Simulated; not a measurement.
# Lattice dynamics of (AlP)2(BeTe)1 [001] superlattice, started as zinc blende

Wanted: phonon frequencies of (AlP)2(BeTe)1 [001] superlattice, started as zinc blende and what follows from them.

Method: DFT PBE, scalar-relativistic, plane waves, PAW.

The structure was built from a prototype and need not be the compound's stable phase.

### 1. The structure

It takes space group Imm2 (No. 44, orthorhombic). The conventional cell has a = 3.901 Å, b = 3.901 Å, c = 16.550 Å, α = 90.00°, β = 90.00°, γ = 90.00°. Al has 2 Te at 2.39 Å and 2 P at 2.39 Å nearest. Al has 4 P at 2.39 Å nearest. Be has 2 Te at 2.39 Å and 2 P at 2.39 Å nearest. P has 4 Al at 2.39 Å nearest. P has 2 Be at 2.39 Å and 2 Al at 2.39 Å nearest. Nearest to Te lie 2 Be at 2.39 Å and 2 Al at 2.39 Å. Farther neighbours and most contacts between anions are not listed.

Structure file:

```cif
data_structure
_symmetry_space_group_name_H-M 'P 1'
_symmetry_Int_Tables_number 1
_cell_length_a 3.9009
_cell_length_b 3.9009
_cell_length_c 8.7226
_cell_angle_alpha 102.921
_cell_angle_beta 77.079
_cell_angle_gamma 90.000
_cell_volume 125.92
loop_
_atom_site_label
_atom_site_type_symbol
_atom_site_fract_x
_atom_site_fract_y
_atom_site_fract_z
_atom_site_occupancy
Al1 Al 0.00000 0.00000 0.00000 1
Al2 Al 0.33333 0.66667 0.33333 1
Be3 Be 0.66667 0.33333 0.66667 1
P4 P 0.41667 0.08333 0.16667 1
P5 P 0.75000 0.75000 0.50000 1
Te6 Te 0.08333 0.41667 0.83333 1
```

### 2. Coarse relaxation

The start is far from rest, so a relaxation with loose tolerances brings it close first.

Contents of input.yaml:

```yaml
crystal:
  lattice:
    - [2.75833, 2.75833, 0.0]
    - [-2.75833, 2.75833, 0.0]
    - [2.75833, 0.0, 8.275]
  atoms:
    - { symbol: Al, position: [0.0, 0.0, 0.0] }
    - { symbol: Al, position: [0.333333, 0.666667, 0.333333] }
    - { symbol: Be, position: [0.666667, 0.333333, 0.666667] }
    - { symbol: P, position: [0.416667, 0.083333, 0.166667] }
    - { symbol: P, position: [0.75, 0.75, 0.5] }
    - { symbol: Te, position: [0.083333, 0.416667, 0.833333] }
kpoints:
  mp_grid: { grid: [6, 6, 6] }
hamiltonian:
  xc: pbe
scf:
  occupations: { method: gaussian, width: 0.1 }
output:
  forces: true
  stress: true
  eigenvalues: true
relax:
  adjacent_minimum: "off"
  f_tol: 0.05
  max_steps: 80
  cell: { stress_tol: 0.5 }
```

Started as:

```
$ dft run input.yaml --threads 8 --pin off --max-ram 14336MiB --backend cpu --events-out ev --progress --plain --runs-dir out
```

Numbers of over 12 decimals in the logs are rounded to 6 here.

What it wrote:

```text
[...]
- [2.780072, 2.780072, 0]
    - [-2.760876, 2.760876, 0]
    - [2.770474, 0.00959779, 8.401114]
  atoms:
    - { symbol: Al, position: [-0.011476, 0.011476, 0.022953] }
    - { symbol: Al, position: [0.325729, 0.674271, 0.348542] }
    - { symbol: Be, position: [0.685362, 0.314638, 0.629276] }
    - { symbol: P, position: [0.410562, 0.089438, 0.178876] }
    - { symbol: P, position: [0.745951, 0.754049, 0.508098] }
    - { symbol: Te, position: [0.093872, 0.406128, 0.812255] }
[key lines of the parts left out:]
SCF converged after 4 iterations
Free energy (F): -9661.938304 eV
Fermi energy:    6.471784 eV
P = ⅓ Tr σ = 0.0745 GPa (0.745 kbar)
```

Elapsed: 7.3 s, on 8 threads of Intel Xeon 6975P-C (Granite Rapids), shared host; peak memory 0.6 GiB.

Step by step:

| step | energy less that of the first step (eV) | largest force component (eV/Å) | pressure (GPa) | volume (Å³) |
| --- | --- | --- | --- | --- |
| 1 | 0.0000 | 3.8025 | 4.24 | 125.92 |
| 2 | -0.9622 | 0.8906 | 0.74 | 128.18 |
| 3 | -1.0037 | 0.5588 | -1.27 | 131.32 |
| 4 | -1.0617 | 0.0748 | -0.17 | 129.48 |
| 5 | -1.0626 | 0.0246 | 0.07 | 128.96 |
| 6* | -1.0632 | 0.0246 | 0.07 | 128.96 |

Relaxation steps marked * repeat the geometry before them on a plane-wave basis chosen anew for their cell, so energy and pressure can jump there.

Forces are held to the 4 operations that the run works with; a distortion that breaks them can't arise in this run.

| conventional cell, symmetrised | before | after | change |
| --- | --- | --- | --- |
| a (Å) | 3.901 | 3.904 | +0.1 % |
| b (Å) | 3.901 | 3.932 | +0.8 % |
| c (Å) | 16.550 | 16.802 | +1.5 % |
| volume (Å³/atom) | 20.99 | 21.49 | +2.4 % |

The atoms that moved most (Å, as changes of fractional coordinates times the final cell):

| atom | dx | dy | dz | length |
| --- | --- | --- | --- | --- |
| Be3 | 0.000 | 0.000 | -0.314 | 0.314 |
| Al1 | 0.000 | 0.000 | 0.193 | 0.193 |
| Te6 | 0.000 | 0.000 | -0.177 | 0.177 |
| Al2 | 0.000 | 0.000 | 0.128 | 0.128 |
| P4 | 0.000 | 0.000 | 0.103 | 0.103 |
| P5 | 0.000 | 0.000 | 0.068 | 0.068 |

This step gave:

```
pressure           : 0.07454 GPa
gap on the k-mesh  : 1.366 eV
volume per atom    : 21.49 Å³
direct gap on mesh : 1.922 eV
```

In this step the volume went from 20.99 to 21.49 Å³/atom.

### 3. Relaxation

Harmonic phonons are second derivatives at a point where the forces vanish, and they are wanted at zero stress, so atoms and cell are relaxed first.

Contents of input.yaml:

```yaml
crystal:
  lattice:
    - [2.7800718703, 2.7800718703, 0.0]
    - [-2.7608762888, 2.7608762888, 0.0]
    - [2.7704740795, 0.0095977907, 8.4011144291]
  atoms:
    - { symbol: Al, position: [-0.0114762794, 0.0114762794, 0.0229525589] }
    - { symbol: Al, position: [0.3257290415, 0.6742709585, 0.3485419171] }
    - { symbol: Be, position: [0.6853619134, 0.3146380866, 0.6292761733] }
    - { symbol: P, position: [0.4105619267, 0.0894380733, 0.1788761466] }
    - { symbol: P, position: [0.7459509052, 0.7540490948, 0.5080981896] }
    - { symbol: Te, position: [0.0938724927, 0.4061275073, 0.8122550146] }
kpoints:
  mp_grid: { grid: [6, 6, 6] }
hamiltonian:
  xc: pbe
scf:
  occupations: { method: gaussian, width: 0.02 }
output:
  forces: true
  stress: true
  eigenvalues: true
relax:
  adjacent_minimum: "off"
  f_tol: 0.005
  max_steps: 80
  cell: { stress_tol: 0.05 }
```

What it wrote:

```text
[...]
Crystal: 6 atoms, lattice volume = 128.964 Å³
Basis set: ecut = 420 eV, 2545 PW (Γ), exchange–correlation on 54×54×120 points (8 copies of the dense FFT grid, shifted against one another)
Bands: 23, of which v1, the nominal top of the filled ones, is band 17 counted from 1 (16 counted from 0)
Symmetry: 4 space group operations
[...]
- [-2.762172, 2.762172, 5.291968807629066e-17]
    - [2.771213, 0.00904102, 8.407108]
  atoms:
    - { symbol: Al, position: [-0.011593, 0.011593, 0.023185] }
    - { symbol: Al, position: [0.325845, 0.674155, 0.348310] }
    - { symbol: Be, position: [0.685551, 0.314449, 0.628898] }
    - { symbol: P, position: [0.410434, 0.089566, 0.179132] }
    - { symbol: P, position: [0.746102, 0.753898, 0.507795] }
    - { symbol: Te, position: [0.093660, 0.406340, 0.812680] }
[key lines of the parts left out:]
SCF converged after 5 iterations
Free energy (F): -9661.938472 eV
Fermi energy:    6.459879 eV
P = ⅓ Tr σ = 0.0032 GPa (0.032 kbar)
```

Wall time 4.3 s (8 threads); peak memory 0.64 GiB; 30 s of CPU time.

Little changed from the start: no atom moved by 0.005 Å and no cell edge by 0.1 %.

This step gave:

```yaml
pressure: 0.003187 GPa
gap_on_the_k_mesh: 1.369 eV
volume_per_atom: 21.52 Å³
direct_gap_on_mesh: 1.924 eV
```

In this step the volume went from 21.49 to 21.52 Å³/atom.

### 4. Relaxing to small forces for the phonons

Phonons need a cell at rest on their own settings, so the relaxation is repeated with tight tolerances on forces and stress on the k mesh and occupations of the first response run.

Contents of input.yaml:

```yaml
crystal:
  lattice:
    - [2.7802540697, 2.7802540697, 0.0]
    - [-2.7621720301, 2.7621720301, 0.0]
    - [2.7712130499, 0.0090410197, 8.4071083698]
  atoms:
    - { symbol: Al, position: [-0.0115925581, 0.0115925581, 0.0231851162] }
    - { symbol: Al, position: [0.3258451322, 0.6741548678, 0.3483097356] }
    - { symbol: Be, position: [0.6855510782, 0.3144489218, 0.6288978435] }
    - { symbol: P, position: [0.4104338936, 0.0895661064, 0.1791322128] }
    - { symbol: P, position: [0.7461022554, 0.7538977446, 0.5077954892] }
    - { symbol: Te, position: [0.0936601986, 0.4063398014, 0.8126796027] }
kpoints:
  mp_grid: { grid: [8, 8, 8] }
hamiltonian:
  xc: pbe
scf:
  occupations: { method: fixed }
output:
  forces: true
  stress: true
  eigenvalues: true
relax:
  adjacent_minimum: "off"
  f_tol: 0.001
  max_steps: 60
  cell: { stress_tol: 0.01 }
```

What it wrote:

```text
[...]
Crystal: 6 atoms, lattice volume = 129.125 Å³
Basis set: ecut = 420 eV, 2545 PW (Γ), exchange–correlation on 54×54×120 points (8 copies of the dense FFT grid, shifted against one another)
Bands: 23, of which v1, the nominal top of the filled ones, is band 17 counted from 1 (16 counted from 0)
Symmetry: 4 space group operations
[...]
- [-2.760715, 2.760715, 1.641899203800762e-11]
    - [2.769890, 0.00917463, 8.413681]
  atoms:
    - { symbol: Al, position: [-0.011572, 0.011572, 0.023144] }
    - { symbol: Al, position: [0.325848, 0.674152, 0.348303] }
    - { symbol: Be, position: [0.685542, 0.314458, 0.628917] }
    - { symbol: P, position: [0.410429, 0.089571, 0.179141] }
    - { symbol: P, position: [0.746090, 0.753910, 0.507819] }
    - { symbol: Te, position: [0.093662, 0.406338, 0.812675] }
[key lines of the parts left out:]
SCF converged after 6 iterations
Free energy (F): -9661.946098 eV
Fermi energy:    5.772511 eV
P = ⅓ Tr σ = 0.0003 GPa (0.003 kbar)
```

Run time: 8.4 s. Hardware: 8 threads; peak memory 0.73 GiB; 62 s of CPU time.

Little changed from the start: no atom moved by 0.005 Å and no cell edge by 0.1 %.

This step gave:

```yaml
pressure: 2.55e-4 GPa
gap_on_the_k_mesh: 1.371 eV
direct_gap_on_mesh: 1.931 eV
```

The largest force component left is 0.99 meV/Å and the pressure is 0.000 GPa, within the tolerances set. The cell now holds 21.52 Å³/atom.

(Part 1 of 2 ends here.)

[Logs are printed without paths, hosts, clocks, repeated set-up lines and the standing remarks that a program may print on its own settings, such as how far it seeks lower states.]

[Hosts, paths, dates, database ids (printed as entryN), source tags and the programs' standing remarks are cut or masked in the printed files.]
